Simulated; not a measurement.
# A thicker film of NaI (001) from two thinner ones

In a field along its normal an insulating film takes a dipole p. Written as a length, p/(ε₀AE), it should grow by 1 − 1/ε for each ångström added.

Set-up. Plane waves with PAW datasets (the program's set soft_2), PBEsol; rocksalt films relaxed at a bulk in-plane lattice constant near the measured one, then held in weak fields of both signs with a dipole correction (A is the cell's area, E the outer field).

| run | distance between the outer atoms (Å) | p/(ε₀AE) (Å) |
| --- | --- | --- |
| 3 units | 6.476 | 7.130 |
| 5 units | 12.877 | 11.655 |
| 8 units | 22.448 | ? |

**Question.** What value belongs in the row marked “?”, and how far can the other rows tell?

Two rows fix a line: slope = (11.655 − 7.130) / (12.877 − 6.476) = 0.7069, intercept 2.5522. That slope means ε = 1/(1 − 0.7069) = 3.41. At 22.448 it gives 0.7069 × 22.448 + 2.5522 = 18.421 Å, beyond the rows fitted. Rounding of the rows alone allows about ±0.003 Å there; two rows can't show whether the line holds.

The run itself gives 18.445 Å: a miss of +0.024 Å, or 0.1 % of the value. The length is met to within 1 %, though ε is more sensitive than the length: the two thickest films give ε = 3.44.

**Limits.** This is the electronic response alone. A unit is one step of the cut along the normal (a plane, a pair of planes or a cell), and the layers relax along it, away from their bulk spacing where the functional's lattice constant differs from the one held.

Wall times in the study that this comes from, which may hold more runs than are used here (PBEsol, NaI, k-mesh 6×6×1, cutoff 420 eV), all on 4 threads of Arm Neoverse V1, shared host:

| run | atoms | runs | wall time |
| --- | --- | --- | --- |
| relaxation of atoms | 6 | 3 | 17 to 18 s each |
| SCF | 6 | 3 | 6.9 to 8.3 s each |
| relaxation of atoms | 10 | 3 | 35 to 50 s each |
| SCF | 10 | 3 | 17 to 19 s each |
| relaxation of atoms | 16 | 3 | 92 s to 2.3 min each |
| SCF and DOS | 16 | 1 | 48 s |
| SCF | 16 | 2 | 51 s each |
